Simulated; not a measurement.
# Gaps and decay in MgBr2/SnS2 stacks, part 2 of 3

Aim: gap, minibands and decay constants of MgBr2/SnS2 superlattices of several periods. The crystals are MgBr2 1T layers and SnS2 1T layers, on a common net of side 3.755 Å (-2.0 % and +2.0 % against typed lattice constants near PBE's). Layer spacings come from each crystal relaxed along the normal on that net, and the joins take the mean spacing. The stacks are then relaxed. The first steps treat the bulk crystals alone.

PBE+D3(BJ) DFT, plane waves, PAW files (the session's first sound run).

So far, gap on path (eV): step 3 (the bulk crystal and its band edges, strain -0.0196, crystal MgBr2 1T layers) 4.55; step 5 (the bulk crystal and its band edges, strain 0.0204, crystal SnS2 1T layers) 0.958; step 7 (band edges of the superlattice, atomic layers of each crystal 3×6) 1.33.

## 8. Minibands and complex bands along the stacking, atomic layers of each crystal 3×6, gap between the searched band edges 1.33322 eV

This step: PBE DFT, plane waves, PAW files; complex bands by layer matching along the plane's normal.

The whole cell is now the period, so open channels are minibands and Im kz is the decay through the stack.

Contents of input.yaml:

```yaml
crystal:
  lattice:
    - [3.755, 0.0, 0.0]
    - [-1.8775, 3.2519253912, 0.0]
    - [0.0, 0.0, 17.6876462101]
  atoms:
    - { symbol: Br, position: [0.3333333333, 0.6666666667, 0.0002412342] }
    - { symbol: Mg, position: [0.0, 0.0, 0.0867578602] }
    - { symbol: Br, position: [0.6666666667, 0.3333333333, 0.1732744862] }
    - { symbol: S, position: [0.3333333333, 0.6666666667, 0.3462426887] }
    - { symbol: Sn, position: [0.0, 0.0, 0.4279554859] }
    - { symbol: S, position: [0.6666666667, 0.3333333333, 0.5096677166] }
    - { symbol: S, position: [0.3333333333, 0.6666666667, 0.6638480038] }
    - { symbol: Sn, position: [0.0, 0.0, 0.7455602345] }
    - { symbol: S, position: [0.6666666667, 0.3333333333, 0.8272730317] }
kpoints:
  mp_grid: { grid: [8, 8, 2] }
scf:
  occupations: { method: fixed }
  max_iter: 120
hamiltonian:
  xc: pbe
output:
  eigenvalues: true
  transmission:
    leads: [[0, 0]]
    kpoints: [[0.0, 0.0], [-0.5, 0.0]]
    e_range: [-1.5, 2.83]
    de: 0.06
```

The run is started by

```console
$ dft run input.yaml --threads 4 --pin off --max-ram 10240MiB --backend cpu --events-out ev --progress --plain --runs-dir out
```

Wall time 9.6 s (4 threads of Intel Xeon Platinum 8488C (Sapphire Rapids), shared host); peak memory 0.73 GiB; 31 s of CPU time.

Numbers from this step:

```yaml
decay_constant_at_the_filling_level_zone_centre: 0.1582 Å⁻¹
decay_constant_at_the_filling_level_slowest_listed_point: 0.1582 Å⁻¹
```

Lower lead, k parallel (0, 0); values up to 1.019 1/Å, a degenerate pair printed once or twice; energies at which all values exceed this have no row. Table of Im kz of the slowest decaying states by energy, zero at the highest filled level on the SCF mesh:

```
energy (eV)  decay 1 (Å⁻¹)  decay 2 (Å⁻¹)  decay 3 (Å⁻¹)  decay 4 (Å⁻¹)
     -1.380         0.0433          0.719              -              -
     -1.200          0.506              -              -              -
     -1.020          0.283              -              -              -
     -0.780         0.0343              -              -              -
     -0.600         0.0626          0.183              -              -
     -0.420         0.0604          0.258              -              -
     -0.180          0.490              -              -              -
      0.000        0.00413          0.568              -              -
      0.180         0.0996          0.621              -              -
      0.420          0.139          0.671              -              -
      0.600          0.155          0.698              -              -
      0.780          0.163          0.718           1.01              -
      1.020          0.164          0.739          0.979              -
      1.200          0.155          0.750          0.955              -
      1.380          0.136          0.759          0.931              -
      1.620         0.0523          0.766          0.896              -
      1.800         0.0577          0.769          0.869              -
      1.980          0.110          0.770          0.840              -
      2.220         0.0995          0.769          0.798              -
      2.400         0.0291          0.764          0.766              -
      2.580          0.163          0.726          0.762           1.01
      2.820          0.219          0.666          0.754          0.991
```

Lower lead, k parallel (-0.5, 0); values up to 1.019 1/Å, a degenerate pair printed once or twice; energies at which all values exceed this have no row. The Im kz of the slowest decaying states by energy, zero at the highest filled level on the SCF mesh:

```
energy (eV)  decay 1 (Å⁻¹)  decay 2 (Å⁻¹)  decay 3 (Å⁻¹)  decay 4 (Å⁻¹)
      -1.50         0.0907          0.266              -              -
      -1.32          0.158          0.164              -              -
      -1.14          0.176          0.236              -              -
      -0.96          0.165          0.249              -              -
      -0.78         0.0766         0.0869          0.202              -
      -0.66         0.0663          0.105          0.182              -
      -0.48          0.143          0.175          0.221           1.01
      -0.30          0.211          0.239          0.268          0.991
      -0.12          0.249          0.352          0.972              -
       0.00          0.260          0.388          0.959              -
       0.06          0.264          0.403          0.953              -
       0.24          0.274          0.439          0.933              -
       0.42          0.278          0.467          0.913              -
       0.60          0.278          0.489          0.893              -
       0.72          0.275          0.502          0.879              -
       0.90          0.261          0.269          0.517          0.858
       1.08          0.223          0.269          0.530          0.837
       1.26          0.151          0.253          0.540          0.816
       1.44          0.191          0.548          0.793              -
       1.62          0.231          0.555          0.771              -
       1.80          0.267          0.559          0.748              -
       1.98          0.288          0.562          0.724              -
       2.10          0.298          0.564          0.707              -
       2.28          0.309          0.564          0.682              -
       2.46          0.316          0.564          0.655              -
       2.64          0.321          0.563          0.628              -
       2.82          0.323          0.560          0.599              -
```

At the listed wavevectors the last open channel is at -0.06 eV and the next at +1.38 eV on the grid. At +0.66 eV, the grid energy nearest the filling level (the middle of the gap on the SCF mesh), the slowest state at the listed wavevectors decays with κ = 0.158 Å⁻¹, its amplitude falling by e over 6.3 Å.

## 9. Relaxing the interfaces, stack MgBr2 12 / SnS2 12, atomic layers of each crystal 12×12

This step: PBE+D3(BJ) DFT, plane waves, PAW files.

System of this step: MgBr2 (12) / SnS2 (12). The cell holds 24 atoms: 8 Br, 4 Mg, 8 S and 4 Sn. Its edges and angles: a = 3.755 Å, b = 3.755 Å, c = 48.057 Å, α = 90.0°, β = 90.0°, γ = 120.0°. Regions: 0: MgBr2, 12 atoms (8 Br and 4 Mg); 1: SnS2, 12 atoms (8 S and 4 Sn). The structure's axis is c.

Contents of input.yaml:

```yaml
crystal:
  lattice:
    - [3.755, 0.0, 0.0]
    - [-1.8775, 3.2519253912, 0.0]
    - [0.0, 0.0, 48.0565748512]
  atoms:
    - { symbol: Br, position: [0.3333333333, 0.6666666667, 0.0] }
    - { symbol: Mg, position: [0.0, 0.0, 0.0319319956] }
    - { symbol: Br, position: [0.6666666667, 0.3333333333, 0.0638639912] }
    - { symbol: Br, position: [0.3333333333, 0.6666666667, 0.1319411805] }
    - { symbol: Mg, position: [0.0, 0.0, 0.1638731761] }
    - { symbol: Br, position: [0.6666666667, 0.3333333333, 0.1958051717] }
    - { symbol: Br, position: [0.3333333333, 0.6666666667, 0.263882361] }
    - { symbol: Mg, position: [0.0, 0.0, 0.2958143566] }
    - { symbol: Br, position: [0.6666666667, 0.3333333333, 0.3277463522] }
    - { symbol: Br, position: [0.3333333333, 0.6666666667, 0.3958235414] }
    - { symbol: Mg, position: [0.0, 0.0, 0.427755537] }
    - { symbol: Br, position: [0.6666666667, 0.3333333333, 0.4596875326] }
    - { symbol: S, position: [0.3333333333, 0.6666666667, 0.5226308203] }
    - { symbol: Sn, position: [0.0, 0.0, 0.552755537] }
    - { symbol: S, position: [0.6666666667, 0.3333333333, 0.5828802537] }
    - { symbol: S, position: [0.3333333333, 0.6666666667, 0.6406896399] }
    - { symbol: Sn, position: [0.0, 0.0, 0.6708143566] }
    - { symbol: S, position: [0.6666666667, 0.3333333333, 0.7009390732] }
    - { symbol: S, position: [0.3333333333, 0.6666666667, 0.7587484594] }
    - { symbol: Sn, position: [0.0, 0.0, 0.7888731761] }
    - { symbol: S, position: [0.6666666667, 0.3333333333, 0.8189978928] }
    - { symbol: S, position: [0.3333333333, 0.6666666667, 0.8768072789] }
    - { symbol: Sn, position: [0.0, 0.0, 0.9069319956] }
    - { symbol: S, position: [0.6666666667, 0.3333333333, 0.9370567123] }
kpoints:
  mp_grid: { grid: [8, 8, 2] }
scf:
  occupations: { method: fixed }
  max_iter: 120
hamiltonian:
  xc: pbe
  dispersion: d3bj
output:
  eigenvalues: false
  forces: true
relax:
  f_tol: 0.02
  max_steps: 40
```

It took 55 s on 4 threads; peak memory 2.4 GiB; 3.6 min of CPU time.

The steps of the relaxation:

```
step  energy less that of the first step (eV)  largest force component (eV/Å)
   1                                   0.0000                          0.0366
   2                                   0.0112                          0.0778
   3                                  -0.0006                          0.0193
   4                                  -0.0014                          0.0165
```

Relaxation step 2 was tried and not accepted.

Forces are held to the 12 operations that the run works with; a distortion that breaks them can't arise in this run.

The atoms that moved most (Å):

```
atom     dx     dy      dz  length
 S15  0.000  0.000   0.041   0.041
 S22  0.000  0.000  -0.041   0.041
Sn14  0.000  0.000   0.041   0.041
Sn23  0.000  0.000  -0.041   0.041
 S13  0.000  0.000   0.040   0.040
 S24  0.000  0.000  -0.040   0.040
 Br1  0.000  0.000   0.034   0.034
Br12  0.000  0.000  -0.034   0.034
```

This step gave:

- free energy: -61303.1173 eV
- Fermi energy: 5.066 eV

The largest force component on a free atom ends at 0.017 eV/Å.

## 10. Band edges of the superlattice, atomic layers of each crystal 12×12

This step: PBE DFT, plane waves, PAW files.

Another period, with its own band edges.

Contents of input.yaml:

```yaml
crystal:
  lattice:
    - [3.755, 0.0, 0.0]
    - [-1.8775, 3.2519253912, 0.0]
    - [0.0, 0.0, 48.0565748512]
  atoms:
    - { symbol: Br, position: [0.3333333333, 0.6666666667, 0.0007158311] }
    - { symbol: Mg, position: [0.0, 0.0, 0.0325938455] }
    - { symbol: Br, position: [0.6666666667, 0.3333333333, 0.0645071664] }
    - { symbol: Br, position: [0.3333333333, 0.6666666667, 0.1319919646] }
    - { symbol: Mg, position: [0.0, 0.0, 0.1638958713] }
    - { symbol: Br, position: [0.6666666667, 0.3333333333, 0.1957982228] }
    - { symbol: Br, position: [0.3333333333, 0.6666666667, 0.2638893099] }
    - { symbol: Mg, position: [0.0, 0.0, 0.2957916613] }
    - { symbol: Br, position: [0.6666666667, 0.3333333333, 0.3276955681] }
    - { symbol: Br, position: [0.3333333333, 0.6666666667, 0.3951803663] }
    - { symbol: Mg, position: [0.0, 0.0, 0.4270936872] }
    - { symbol: Br, position: [0.6666666667, 0.3333333333, 0.4589717016] }
    - { symbol: S, position: [0.3333333333, 0.6666666667, 0.5234682288] }
    - { symbol: Sn, position: [0.0, 0.0, 0.5536073301] }
    - { symbol: S, position: [0.6666666667, 0.3333333333, 0.5837398064] }
    - { symbol: S, position: [0.3333333333, 0.6666666667, 0.6406106898] }
    - { symbol: Sn, position: [0.0, 0.0, 0.6707117537] }
    - { symbol: S, position: [0.6666666667, 0.3333333333, 0.7008074403] }
    - { symbol: S, position: [0.3333333333, 0.6666666667, 0.7588800923] }
    - { symbol: Sn, position: [0.0, 0.0, 0.7889757789] }
    - { symbol: S, position: [0.6666666667, 0.3333333333, 0.8190768428] }
    - { symbol: S, position: [0.3333333333, 0.6666666667, 0.8759477262] }
    - { symbol: Sn, position: [0.0, 0.0, 0.9060802025] }
    - { symbol: S, position: [0.6666666667, 0.3333333333, 0.9362193039] }
kpoints:
  mp_grid: { grid: [8, 8, 2] }
  band_path: { path: [VBM, CBM], npoints: 24 }
scf:
  occupations: { method: fixed }
  max_iter: 120
hamiltonian:
  xc: pbe
output:
  eigenvalues: true
  write_potential: true
  write_density: true
  volumetric_format: npy
```

Run time: 3.8 min. Hardware: 4 threads; peak memory 2.4 GiB; 15 min of CPU time.

This step gave:

- free energy: -61296.0553 eV
- gap on the k-mesh: 1.200 eV
- gap on path: 1.171 eV, by band count; negative where bands overlap
- edge places on path: 0, 0.6819 1/A along the path

Electronic bands along the path, in eV, zero at the Fermi level (highest filled level under fixed occupations); v1 is the highest filled band, c1 the lowest empty one:

```
  point     v4     v3     v2     v1    c1    c2    c3    c4
    VBM  -0.60  -0.53  -0.28   0.01  2.09  2.21  2.33  2.40
halfway  -0.52  -0.47  -0.36  -0.22  1.65  1.84  2.07  2.21
    CBM  -0.76  -0.65  -0.59  -0.49  1.18  1.31  1.37  1.45
```

The searched edges give 1.17 eV, under the 1.20 eV of the mesh, which misses an edge.

Between step 7 and this run (24 atoms and atomic layers of each crystal 12×12) the value for the gap on path moves from 1.33 eV to 1.17 eV.

## 11. Minibands and complex bands along the stacking, atomic layers of each crystal 12×12

This step: PBE DFT, plane waves, PAW files; complex bands by layer matching along the plane's normal.

Changes to input.yaml since step 10:

```diff
@@ -32,3 +32,2 @@
   mp_grid: { grid: [8, 8, 2] }
-  band_path: { path: [VBM, CBM], npoints: 24 }
 scf:
@@ -40,4 +39,6 @@
   eigenvalues: true
-  write_potential: true
-  write_density: true
-  volumetric_format: npy
+  transmission:
+    leads: [[0, 0]]
+    kpoints: [[0.0, 0.0], [-0.4479, 0.0]]
+    e_range: [-1.5, 2.67]
+    de: 0.06
```

Wall time 46 s (4 threads); peak memory 2.4 GiB.

Numbers from this step:

```yaml
decay_constant_at_the_filling_level_zone_centre: 0.1902 Å⁻¹
decay_constant_at_the_filling_level_slowest_listed_point: 0.1902 Å⁻¹
```

Lower lead, k parallel (0, 0); values up to 0.375 1/Å, a degenerate pair printed once or twice; energies at which all values exceed this have no row. The Im kz of the slowest decaying states by energy, zero at the highest filled level on the SCF mesh:

```
energy (eV)  decay 1 (Å⁻¹)  decay 2 (Å⁻¹)
      -1.50              -              -
      -1.38              -              -
      -1.20          0.213              -
      -1.08          0.161              -
      -0.90         0.0309         0.0373
      -0.78         0.0635          0.209
      -0.66         0.0735          0.200
      -0.48         0.0477              -
      -0.36         0.0961              -
      -0.24          0.110              -
      -0.06         0.0911              -
       0.00          0.100              -
       0.06          0.127              -
       0.24          0.162              -
       0.36          0.175              -
       0.48          0.184              -
       0.66          0.192              -
       0.78          0.195              -
       0.90          0.194              -
       1.08          0.188              -
       1.20          0.178              -
       1.38          0.128              -
       1.50          0.149              -
       1.62          0.151              -
       1.80          0.127              -
       1.92          0.154              -
       2.04          0.152              -
       2.22          0.143              -
       2.34          0.155              -
       2.52          0.181              -
       2.64          0.207              -
```

(Part 2 of 3 ends here.)

[Logs are printed without paths, hosts, clocks, repeated set-up lines and the standing remarks that a program may print on its own settings, such as how far it seeks lower states.]

[Hosts, paths, dates, database ids (printed as entryN), source tags and the programs' standing remarks are cut or masked in the printed files.]
